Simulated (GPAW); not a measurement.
# Calculated records

**Quasiparticle gap of CaS (honeycomb monolayer) in GPAW**

The cell holds 2 atoms: 1 Ca and 1 S. Cell: a = 4.487 Å, b = 4.487 Å, c = 11.400 Å, α = 90.0°, β = 90.0°, γ = 120.0°. Vacuum lies along c.

```yaml
method: DFT, LDA, plane waves, PAW (and 1 further level or step)
program: GPAW 26.7.0
settings_of_one_run: cutoff 550 eV, GPAW PAW setups 1.2.1 data release, 6×6×1 k-mesh
cost: 5 runs, 4.4 min in all on 4 MPI ranks of Arm Neoverse V1, shared host (the runs of this entry)
notes: Values taken over the cell’s volume include its vacuum. The start is a generated structure, not a measured one. Bands and cutoff are finite, so the gap is not at the basis limit. The miss can reach some tenths of an eV and take either sign; the mesh is an error of its own.
lda_gap: 3.26 eV, indirect
g0w0_gap_on_the_mesh: 5.81 eV
gw_settings: 6×6×1 mesh, 150 bands, screening to 48 eV, full frequency, Hilbert transform
known_limits: not at the basis limit
```

G0W0 moves the gap on the mesh from 3.26 eV to 5.81 eV (+2.54 eV), with Z of 0.78 and 0.85 at the edges. Only 2 of the mesh's irreducible points were corrected, so a valley elsewhere could overtake.

[Paths, hosts, dates, memory and timing lines, banners, echoed tables and standing remarks are left out of the program output.]

[Logs are printed without paths, hosts, clocks, repeated set-up lines and the standing remarks that a program may print on its own settings, such as how far it seeks lower states.]

[Runs of the session that timed out or met a known fault of the program may be left out.]

[Hosts, paths, dates, database ids (printed as entryN), source tags and the programs' standing remarks are cut or masked in the printed files.]
